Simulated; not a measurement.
**2H-WSSe bilayer (2H stacking) in a perpendicular field**

What dipole does a perpendicular field induce in the 2H-WSSe bilayer (2H stacking), and does the gap follow? A positive field points along +c.

Program: an electronic-structure code. Level of theory: plane-wave DFT, PBE-D3(BJ), built-in PAW, in the first sound run; inputs show where later runs differ. Results are calculated unless marked as measured.

## Step 1: The starting structure

The cell holds 6 atoms: 2 Se, 2 W and 2 S. Cell: a = 3.250 Å, b = 3.250 Å, c = 28.260 Å, α = 90.0°, β = 90.0°, γ = 120.0°. Regions: layer 1: 2H-WSSe, 3 atoms (1 Se, 1 W and 1 S); layer 2: 2H-WSSe, 3 atoms (1 Se, 1 W and 1 S). Vacuum lies along c.

## Step 2: Relaxation

The starting cell is a guess, so the in-plane lattice and the atoms are relaxed first, with the slab cut off from its images along the normal. The program lengthens the vector along the normal by itself, so c and the volume that it reports differ from the typed ones.

Input file input.yaml:

```yaml
crystal:
  lattice:
    - [3.25, 0.0, 0.0]
    - [-1.625, 2.8145825623, 0.0]
    - [0.0, 0.0, 28.2596256168]
  atoms:
    - { symbol: Se, position: [0.3333333333, 0.6666666667, 0.3184755567] }
    - { symbol: W, position: [0.0, 0.0, 0.3860886228] }
    - { symbol: S, position: [0.3333333333, 0.6666666667, 0.4460360862] }
    - { symbol: Se, position: [0.0, 0.0, 0.5539639138] }
    - { symbol: W, position: [0.3333333333, 0.6666666667, 0.6215769798] }
    - { symbol: S, position: [0.0, 0.0, 0.6815244433] }
  periodic: [true, true, false]
kpoints:
  mp_grid: { grid: [12, 12, 1] }
hamiltonian:
  xc: pbe
  dispersion: d3bj
scf:
  occupations: { method: fermi_dirac, width: 0.05 }
  convergence: { dr2_threshold: 1.0e-09 }
relax:
  f_tol: 0.004
  max_steps: 90
  cell: {}
output:
  write_potential: true
  write_density: true
  volumetric_format: npy
```

Launch:

```console
> dft run input.yaml --threads 4 --pin off --max-ram 6144MiB --backend cpu --events-out ev --progress --plain --runs-dir out
```

Numbers of over 12 decimals in the logs are rounded to 6 here.

Log:

```text
Warning: crystal.periodic: the lattice vector that does not repeat stood 0.000° off the slab's normal, 28.260 Å along it as the deck builds it. The run solves the slab on a vector along the normal, 44.319 Å long, with every atom where it was (on the deck's vector they left 18.00 Å outside them, and the widest stretch free of ions among them is 3.05 Å). A fractional position that the run reports is one of the run's ce [...]
Warning: relax.cell: scf.convergence.dr2_threshold = 1e-9 eV is looser than the 1.46180155362e-10 eV advised for a relaxation that steers and ends on the stress (1e-10 eV for each atom of the cell: 6, times the square of relax.cell.stress_2d_tol = 0.05 N/m over 20.3 Å (the atoms' height at the walk's start and 5 Å past either face), 2.468e-2 GPa, over a crystal's default 0.05). What an SCF threshold leaves in a stress goes as its square root, and in the free energy as the threshold itself, and one threshold admits the most on a small cell: [figures from the program's tests cut] Set scf.convergence.dr2_threshold to 1.46180155362e-10 eV or tighter. [rest of the remark cut]
crystal.periodic: the lattice vector that does not repeat stood 0.000° off the slab's normal, 28.260 Å along it as the deck builds it. The run solves the slab on a vector along the normal, 44.319 Å long, with every atom where it was (on the deck's vector they left 18.00 Å outside them, and the widest stretch free of ions among them is 3.05 Å). A fractional position that the run reports is one of the run's cell, which [...]
Engine: dft, aarch64-unknown-linux-gnu
Pseudopotentials: kind: paw
Pseudopotential: Se, paw, valence charge 16, recommended cutoff 420 eV (normal), Se.paw
Pseudopotential: W, paw, valence charge 14, recommended cutoff 420 eV (normal), W.paw
Pseudopotential: S, paw, valence charge 6, recommended cutoff 420 eV (normal), S.paw
Functional definition: PBE
  parameter kappa = 0.804
  parameter beta = 0.066725
  exchange = pbe_x(kappa = kappa, mu = beta*pi^2/3)
  correlation = pbe_c(beta = beta)
Crystal: 6 atoms, lattice volume = 405.406 Å³
Basis set: ecut = 420 eV, 8081 PW (Γ), exchange–correlation on 48×48×600 points (8 copies of the dense FFT grid, shifted against one another)
Bands: 44, of which v1, the nominal top of the filled ones, is band 36 counted from 1 (35 counted from 0)
Symmetry: 6 space group operations
Space group: P3m1 (ITA 156), of the structure as read, at distance tolerance 7.4e-5 Å
k-points: 19 of 144 (time reversal used)
Non-local potential: Se, projectors of the file, l = 0: 2, l = 1: 2, l = 2: 3, l = 3: 1
Non-local potential: W, projectors of the file, l = 0: 3, l = 1: 2, l = 2: 2, l = 3: 1
Non-local potential: S, projectors of the file, l = 0: 2, l = 1: 2, l = 2: 2
PAW form: soft (Blöchl's): semilocal exchange-correlation on the pseudo side does not see the compensation charge
PAW one-centre angular grid: Se, 590 points (default); XC on 64 Gauss nodes
PAW one-centre angular grid: W, 590 points (default); XC on 64 Gauss nodes
PAW one-centre angular grid: S, 110 points (default); XC on 64 Gauss nodes
Initial density: superposition of atomic densities (neutral atoms: chi_scale 0, normalization atom), corrected by the library's trained network
Initial wavefunctions: pseudopotential atomic-orbital guess
Functional: x = pbe(κ = 0.804, μ = 0.219515), c = pbe(β = 0.066725)
SCF iter   1: F=—  HF=-33517.206331 eV  |F-HF|=—  |Δ(HF+E_count)|=         —  Δρ=3.41e-3  dr2=2.25e-1  ethr=1.77e-3  ⟨swp⟩=13.7  Hψ=4920  notcnv=0
preconditioner: auto → Resta (q_TF=auto, 2.045 Å⁻¹)  ε∞=3.0  [insulator: Δε(μ)=0.790 eV  Ē_g=7.770 eV  σ=0.050 eV  W_gap=1.00  n_scr=28 (ndim 8)  ℏωp=11.1 eV  f_vac=0.688  D(μ)=0.00/eV (n_scr^D=0)  ε∞_Penn≈3.0  vacuum switching on, ρ_ref=4.4e-3 e/Å³]
SCF iter   2: F=—  HF=-33517.232673 eV  |F-HF|=—  |Δ(HF+E_count)|=   2.63e-2  Δρ=3.54e-3  dr2=5.45e-1  ethr=3.13e-4  ⟨swp⟩=4.0  Hψ=1584  notcnv=0  defer=44  recentre
SCF iter   3: F=—  HF=-33517.196104 eV  |F-HF|=—  |Δ(HF+E_count)|=   3.66e-2  Δρ=1.91e-3  dr2=2.80e-2  ethr=3.13e-4  ⟨swp⟩=3.3  Hψ=1478  notcnv=0  defer=39
SCF iter   4: F=—  HF=-33517.199408 eV  |F-HF|=—  |Δ(HF+E_count)|=   3.30e-3  Δρ=6.42e-4  dr2=7.57e-3  ethr=3.88e-5  ⟨swp⟩=3.1  Hψ=1493  notcnv=0  defer=29
SCF iter   5: F=—  HF=-33517.199061 eV  |F-HF|=—  |Δ(HF+E_count)|=   3.47e-4  Δρ=2.38e-4  dr2=1.13e-3  ethr=1.05e-5  ⟨swp⟩=2.9  Hψ=1173  notcnv=0  defer=29
SCF iter   6: F=—  HF=-33517.199031 eV  |F-HF|=—  |Δ(HF+E_count)|=   3.04e-5  Δρ=1.50e-4  dr2=1.21e-4  ethr=1.58e-6  ⟨swp⟩=2.9  Hψ=1326  notcnv=0  defer=29
SCF iter   7: F=—  HF=-33517.199039 eV  |F-HF|=—  |Δ(HF+E_count)|=   8.09e-6  Δρ=8.28e-5  dr2=6.36e-5  ethr=1.68e-7  ⟨swp⟩=3.0  Hψ=1743  notcnv=0  defer=29
SCF iter   8: F=—  HF=-33517.198942 eV  |F-HF|=—  |Δ(HF+E_count)|=   9.67e-5  Δρ=3.15e-5  dr2=8.29e-6  ethr=8.84e-8  ⟨swp⟩=2.6  Hψ=1108  notcnv=0  defer=29
SCF iter   9: F=—  HF=-33517.198943 eV  |F-HF|=—  |Δ(HF+E_count)|=   8.90e-7  Δρ=1.42e-5  dr2=3.41e-6  ethr=1.15e-8  ⟨swp⟩=3.3  Hψ=1645  notcnv=0  defer=29
SCF iter  10: F=—  HF=-33517.198731 eV  |F-HF|=—  |Δ(HF+E_count)|=   2.12e-4  Δρ=8.67e-6  dr2=1.21e-6  ethr=4.74e-9  ⟨swp⟩=3.2  Hψ=1438  notcnv=0  defer=29
SCF iter  11: F=—  HF=-33517.198731 eV  |F-HF|=—  |Δ(HF+E_count)|=   6.75e-8  Δρ=2.30e-6  dr2=2.85e-8  ethr=1.68e-9  ⟨swp⟩=2.9  Hψ=1235  notcnv=0  defer=29
SCF iter  12: F=—  HF=-33517.198731 eV  |F-HF|=—  |Δ(HF+E_count)|=   2.56e-8  Δρ=8.59e-7  dr2=5.26e-9  ethr=3.96e-11  ⟨swp⟩=3.5  Hψ=1885  notcnv=0  defer=29
SCF iter  13: F=—  HF=-33517.198731 eV  |F-HF|=—  |Δ(HF+E_count)|=   1.10e-8  Δρ=3.23e-7  dr2=3.06e-9  ethr=7.31e-12  ⟨swp⟩=2.9  Hψ=1660  notcnv=0  defer=29
SCF iter  14: F=-33517.198731 eV  HF=-33517.198731 eV  |F-HF|=1.09e-9  |Δ(HF+E_count)|=   2.95e-9  Δρ=9.35e-8  dr2=1.78e-10  ethr=1.39e-12  ⟨swp⟩=11.2  Hψ=6754  notcnv=0
SCF 1 converged in 14 iterations: F = -33517.198731 eV  dr2 = 1.78e-10
  greatest PAW one-centre occupation: 1.000 electrons in one spin orbital (limit 2), on the Se atom at site 3 (counted from 0), in its partial waves of l = 2
relax step   1: F+E_penalty+E_count = -33517.19873118 eV  Δ(F+E_penalty+E_count) = +0.000e0 eV  max|allowed force component| = 2.706e0 eV/Å  Δτ_max = 0.0000 Å  P = -13.350 N/m  Ω = 405.406 Å³  fix = [c, alpha, beta]  reactions: c +0.000 N/m  (14 SCF iters, accepted)
Crystal: 6 atoms, lattice volume = 399.126 Å³
Basis set: ecut = 420 eV, 7949 PW (Γ), exchange–correlation on 48×48×600 points (8 copies of the dense FFT grid, shifted against one another)
Initial density: handed on by an earlier stage of this run
[...]
SCF iter  10: F=—  HF=-33518.270907 eV  |F-HF|=—  |Δ(HF+E_count)|=   2.09e-4  Δρ=9.54e-6  dr2=1.15e-6  ethr=1.61e-9  ⟨swp⟩=3.7  Hψ=1620  notcnv=0  defer=24
SCF iter  11: F=—  HF=-33518.270907 eV  |F-HF|=—  |Δ(HF+E_count)|=   1.15e-7  Δρ=2.12e-6  dr2=3.35e-8  ethr=1.59e-9  ⟨swp⟩=2.5  Hψ=1110  notcnv=0  defer=24
SCF iter  12: F=—  HF=-33518.270907 eV  |F-HF|=—  |Δ(HF+E_count)|=   3.59e-8  Δρ=8.52e-7  dr2=1.36e-8  ethr=4.66e-11  ⟨swp⟩=3.5  Hψ=1646  notcnv=0  defer=24
SCF iter  13: F=—  HF=-33518.270907 eV  |F-HF|=—  |Δ(HF+E_count)|=   2.54e-9  Δρ=4.53e-7  dr2=1.86e-9  ethr=1.88e-11  ⟨swp⟩=2.6  Hψ=1156  notcnv=0  defer=24
SCF iter  14: F=-33518.270907 eV  HF=-33518.270907 eV  |F-HF|=1.16e-10  |Δ(HF+E_count)|=   1.52e-9  Δρ=2.20e-7  dr2=8.20e-10  ethr=1.39e-12  ⟨swp⟩=12.9  Hψ=6469  notcnv=0
SCF 3 converged in 14 iterations: F = -33518.270907 eV  dr2 = 8.20e-10
relax step   3: F+E_penalty+E_count = -33518.27090737 eV  Δ(F+E_penalty+E_count) = -5.823e-2 eV  max|allowed force component| = 8.066e-2 eV/Å  Δτ_max = 0.1941 Å  P = -0.018 N/m  Ω = 396.771 Å³  energy of the carried Pulay correction = +3.689e-4 eV  fix = [c, alpha, beta]  reactions: c -0.000 N/m  (14 SCF iters, accepted)
[...]
relax step   4: F+E_penalty+E_count = -33518.27032669 eV  Δ(F+E_penalty+E_count) = +5.807e-4 eV  max|allowed force component| = 4.373e-2 eV/Å  Δτ_max = 0.0786 Å  P = +0.037 N/m  Ω = 397.762 Å³  energy of the carried Pulay correction = +3.262e-4 eV  fix = [c, alpha, beta]  (12 SCF iters, rejected (line search))
[...]
relax step   5: F+E_penalty+E_count = -33518.27240114 eV  Δ(F+E_penalty+E_count) = -1.494e-3 eV  max|allowed force component| = 4.783e-3 eV/Å  Δτ_max = 0.0275 Å  P = +0.023 N/m  Ω = 397.415 Å³  energy of the carried Pulay correction = +3.412e-4 eV  fix = [c, alpha, beta]  reactions: c +0.000 N/m  (12 SCF iters, accepted)
[...]
relax step   6: F+E_penalty+E_count = -33518.27246419 eV  Δ(F+E_penalty+E_count) = -6.305e-5 eV  max|allowed force component| = 2.607e-3 eV/Å  Δτ_max = 0.0093 Å  P = -0.006 N/m  Ω = 397.517 Å³  energy of the carried Pulay correction = +3.368e-4 eV  fix = [c, alpha, beta]  reactions: c -0.000 N/m  (11 SCF iters, accepted)
Initial wavefunctions: pseudopotential atomic-orbital guess (no wavefunctions were taken with the density)
iter 1 solved again at ethr=1.30e-7 eV; its pass at ethr=3.10e-3 eV (dr2=9.35e-5 eV) is discarded
SCF iter   1: F=—  HF=-33518.272273 eV  |F-HF|=—  |Δ(HF+E_count)|=         —  Δρ=1.70e-5  dr2=1.65e-7  ethr=1.30e-7  ⟨swp⟩=6.8  Hψ=9542  notcnv=0
preconditioner: auto → Resta (q_TF=auto, 2.052 Å⁻¹)  ε∞=2.7  [insulator: Δε(μ)=1.010 eV  Ē_g=8.571 eV  σ=0.050 eV  W_gap=1.00  n_scr=28 (ndim 8)  ℏωp=11.2 eV  f_vac=0.705  D(μ)=0.00/eV (n_scr^D=0)  ε∞_Penn≈2.7  vacuum switching on, ρ_ref=5.3e-3 e/Å³]
SCF iter   2: F=—  HF=-33518.272075 eV  |F-HF|=—  |Δ(HF+E_count)|=   1.99e-4  Δρ=8.78e-6  dr2=4.38e-8  ethr=2.29e-10  ⟨swp⟩=4.9  Hψ=2589  notcnv=0
SCF iter   3: F=—  HF=-33518.272075 eV  |F-HF|=—  |Δ(HF+E_count)|=   2.74e-8  Δρ=1.29e-6  dr2=1.60e-8  ethr=6.08e-11  ⟨swp⟩=2.8  Hψ=1670  notcnv=0
SCF iter   4: F=—  HF=-33518.272075 eV  |F-HF|=—  |Δ(HF+E_count)|=  5.60e-10  Δρ=6.90e-7  dr2=9.34e-9  ethr=2.23e-11  ⟨swp⟩=3.1  Hψ=1455  notcnv=0
SCF iter   5: F=—  HF=-33518.272075 eV  |F-HF|=—  |Δ(HF+E_count)|=  6.18e-10  Δρ=3.39e-7  dr2=1.11e-9  ethr=1.30e-11  ⟨swp⟩=2.2  Hψ=1113  notcnv=0
SCF iter   6: F=-33518.272075 eV  HF=-33518.272075 eV  |F-HF|=3.86e-10  |Δ(HF+E_count)|=  5.09e-11  Δρ=1.21e-7  dr2=6.99e-11  ethr=1.39e-12  ⟨swp⟩=16.3  Hψ=6834  notcnv=0
SCF 7 converged in 6 iterations: F = -33518.272075 eV  dr2 = 6.99e-11
relax step   7: F+E_penalty+E_count = -33518.27207486 eV  Δ(F+E_penalty+E_count) = +3.893e-4 eV  max|allowed force component| = 2.533e-3 eV/Å  Δτ_max = 0.0000 Å  P = -0.001 N/m  Ω = 397.517 Å³  fix = [c, alpha, beta]  reactions: c -0.000 N/m  stress off target by 1.16e-3 N/m on what of the cell is left free  SCF on the basis re-selected at this cell (its energy is not comparable with the rows above)  (6 SCF iters)
basis re-selected at this cell: Δ(F+E_penalty+E_count) = +3.893e-4 eV, ΔP = +0.005 N/m vs the last step (what re-selecting the basis moved, of the pressure what is left beyond the Pulay correction that the steps carried, after the strain that the cell walked since its last selection, with what the two solves' SCF thresholds leave and, on support functions, any second-order correction that the steps lacked; it is no m [...]
WARN: The output density's exchange-correlation potential varies sharply where the density is thin. Do not read a vacuum level from v_tot or v_xc, or from such a field of the output density. On a cell that repeats whose density bears no net charge and no dipole along the vacuum's axis use v_es (v_loc + v_h of the components); under efield.dipole_correction with no amplitude use v_es + v_field, which holds any externa [...]
SCF converged after 6 iterations
Free energy (F): -33518.272075 eV
Harris-Foulkes:  -33518.272075 eV  (|F-HF|=3.86e-10)
Internal energy: -33518.272072 eV  (E = F + TS)
E sigma→0 (E₀):  -33518.272074 eV
Entropy (-TS):   -0.000002 eV (-0.000 meV/atom)
Fermi energy:    -4.513449 eV
--- Per-component energies (eV) ---
  E_band       = -2284.515730
  E_kinetic    = 1356.266484
  E_local      = -383564.632501  (includes V_loc(G=0)·N_el)
  E_nonlocal   = -1132.740897
  E_hartree    = 190865.723077
  E_xc         = -938.878526
  E_vxc        = -852.061406  (∫ρ·V_xc dr)
  E_paw        = -22148.535060  (= ΣΔE_a)
  E_vpaw       = 177.207553  (= ΣTr[D̂ρ^β])
  E_aug_tail   = -0.001324  (compensation charges beyond the density's cutoff)
  E_ewald      = 182046.849277
  E_disp       = -2.322603  (pairwise vdW)
  E_smearing   = -0.000002  (= −TS)
  E_closure    = 0.000000  (closes the sum)
  Σ components = -33518.272075   (vs F -33518.272075, Δ=0.00e0)
--- Forces (eV/Å), atoms counted from 1 ---
  atom   1  Se     0.00000000     0.00000000     0.00216369
  atom   2  W     -0.00000000    -0.00000000    -0.00128430
  atom   3  S      0.00000000     0.00000000    -0.00253306
  atom   4  Se    -0.00000000    -0.00000000     0.00251184
  atom   5  W      0.00000000     0.00000000     0.00156339
  atom   6  S     -0.00000000     0.00000000    -0.00241953
  max |Σ_I F_I| component: 2.01e-6 eV/Å
--- 2D stress c σ (N/m, compression-positive) ---
       -0.001160       0.000000       0.000000
        0.000000      -0.001160       0.000000
        0.000000       0.000000      -0.000000
  P = ½ c Tr σ = -0.0012 N/m
--- Band table (eV; the first three rows and the last of 19) ---
  k-point 0: bands = [... 32 lower, -6.2861, -6.2861, -5.6723, -4.9819, -2.7658, -2.7658, -2.5017, -2.5017, ... 4 higher]
  k-point 1: bands = [... 32 lower, -6.4416, -6.3671, -5.6727, -5.1110, -2.9276, -2.8201, -2.7258, -2.4738, ... 4 higher]
  k-point 2: bands = [... 32 lower, -6.7112, -6.5329, -5.9617, -5.4593, -3.4940, -2.9656, -2.9565, -2.5572, ... 4 higher]
  k-point 18: bands = [... 32 lower, -7.9715, -7.4424, -5.7348, -5.0858, -3.8980, -3.2471, -2.8236, -1.9402, ... 4 higher]
  the weakly bound empty levels are not read free of the cell's end (no_gap_told)
--- Relaxed structure (6 steps of the walk, 5 accepted, 1 SCFs on fresh bases) ---
  F+E_penalty+E_count = -33518.27207486 eV   max|allowed force component| = 2.533e-3 eV/Å   (the final SCF, on the basis selected at the relaxed cell)
  cell:  # Å, volume = 397.5170 Å³
    - [3.218224, 0.0, 0]
    - [-1.609112, 2.787064, 0]
    - [0, 0, 44.319251]
  atoms:
    - { symbol: Se, position: [0.333333, 0.666667, 0.211789] }
    - { symbol: W, position: [0, -2.775557561562892e-17, 0.250570] }
    - { symbol: S, position: [0.333333, 0.666667, 0.285355] }
    - { symbol: Se, position: [0, -2.775557561562892e-17, 0.352579] }
    - { symbol: W, position: [0.333333, 0.666667, 0.391341] }
    - { symbol: S, position: [0, -2.775557561562892e-17, 0.426167] }
```

Elapsed: 66 s, on 4 threads of Arm Neoverse V2, shared host; peak memory 0.86 GiB.

Step by step:

```tsv
step	energy less that of the first step (eV)	largest force component (eV/Å)	volume (Å³)
1	0.0000	2.7061	405.41
2	-1.0139	0.9479	399.13
3	-1.0722	0.0807	396.77
4	-1.0716	0.0437	397.76
5	-1.0737	0.0048	397.41
6	-1.0737	0.0026	397.52
7*	-1.0733	0.0025	397.52
```

Relaxation steps marked * repeat the geometry before them on a plane-wave basis chosen anew for their cell, so energy and pressure can jump there. Relaxation step 4 was tried and not accepted.

Forces are held to the 6 operations that the run works with; a distortion that breaks them can't arise in this run.

```tsv
cell as run	before	after	change
a (Å)	3.250	3.218	-1.0 %
b (Å)	3.250	3.218	-1.0 %
```

The atoms that moved most (Å, along periodic axes as changes of fractional coordinates times the final cell, across vacuum about the mean position):

```tsv
atom	dx	dy	dz	length
Se1	0.000	0.000	0.386	0.386
S6	0.000	0.000	-0.372	0.372
W5	0.000	0.000	-0.222	0.222
W2	0.000	0.000	0.194	0.194
S3	0.000	0.000	0.042	0.042
Se4	0.000	0.000	-0.029	0.029
```

The relaxed structure:

```xyz
6
Lattice="3.2182 0.0000 0.0000 -1.6091 2.7871 0.0000 0.0000 0.0000 44.3193" Properties=species:S:1:pos:R:3
Se    0.0000    1.8580    9.3863
W     0.0000    0.0000   11.1051
S     0.0000    1.8580   12.6467
Se    0.0000    0.0000   15.6260
W     0.0000    1.8580   17.3440
S     0.0000    0.0000   18.8874
```

The lattice constant a goes from 3.250 to 3.218 Å.

(Continued in part 2 of 3.)

[Logs are printed without paths, hosts, clocks, repeated set-up lines and the standing remarks that a program may print on its own settings, such as how far it seeks lower states.]

[Hosts, paths, dates, database ids (printed as entryN), source tags and the programs' standing remarks are cut or masked in the printed files.]

[Maps of the electrostatic potential energy from the program leave out the sawtooth potential of an applied field or a dipole correction, so their vacuum need not be flat; planar profiles and work functions include it.]
